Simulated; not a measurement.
```xyz
28
Lattice="6.619 0.000 0.000 -3.309 5.732 0.000 0.000 0.000 17.350" Properties=species:S:1:pos:R:3 subject="A twisted BN bilayer: bands of a van der Waals stack" method="DFT, r2SCAN, plane-wave PAW, default files, scalar-relativistic" program="unnamed code" settings_of_one_run="cutoff 500 eV, 6×6×1 k-mesh, Fermi-Dirac occupations, smearing width 0.02 eV, photon energies (21.2, 40.8, 1486.7, 5950, 9251.7) eV, gaussian fwhm 0.6 eV, lorentzian fwhm at zero 0.05 eV, lorentzian slope 0.05 eV per eV, sample temperature 300 K, light linear, analyser angle 10 deg from the beam (unpolarised) or the polarisation (linear), emission gaussian fwhm 0.8 eV, DOS method Gaussian, spectral half width 0.15 eV, supercell matrix ([3, 2, 0], [-2, 1, 0], [0, 0, 1]), paw" cost="3 runs, 6.9 min in all on 8 threads of Arm Neoverse N1, shared host (the runs of this entry)" notes="The program’s warnings: xc potential rough in thin density. Semilocal Kohn–Sham gaps are too small." least_gap_of_the_main_run_on_its_meshes_and_path="5.01 eV" ionisation_potential_upper_and_lower_face="6.06 and 6.06 eV" strongest_listed_peak_within_13_ev_of_the_zero_at_1486p7_ev="8.3 eV binding, led by B 2s" strongest_listed_peak_within_13_ev_of_the_zero_at_21p2_ev="4.3 eV binding, mostly N 2p"
N     2.601    0.136   10.383
N     0.710    1.774   10.386
N     1.182    4.231   10.382
N     4.965    0.956   10.386
N     3.073    2.593   10.380
N     3.546    5.049   10.393
N    -1.182    3.412   10.380
B    -0.236    4.504   10.379
B     1.182    0.409   10.387
B     1.655    2.866   10.381
B     2.127    5.323   10.386
B     3.546    1.228   10.381
B     4.019    3.685   10.383
B    -0.709    2.047   10.383
N    -0.001    1.911    6.964
N    -0.473    4.367    6.970
N     2.364    1.092    6.968
N     1.891    3.548    6.967
N     4.727    0.272    6.964
N     4.255    2.729    6.970
N    -2.836    5.186    6.957
B     0.945    0.819    6.964
B     0.473    3.275    6.969
B     0.000    5.732    6.969
B     2.837    2.457    6.971
B     2.364    4.913    6.963
B     5.200    1.637    6.967
B    -1.891    4.094    6.967
```

[Logs are printed without paths, hosts, clocks, repeated set-up lines and the standing remarks that a program may print on its own settings, such as how far it seeks lower states.]

[Hosts, paths, dates, database ids (printed as entryN), source tags and the programs' standing remarks are cut or masked in the printed files.]

[Maps of the electrostatic potential energy from the program leave out the sawtooth potential of an applied field or a dipole correction, so their vacuum need not be flat; work functions include it.]
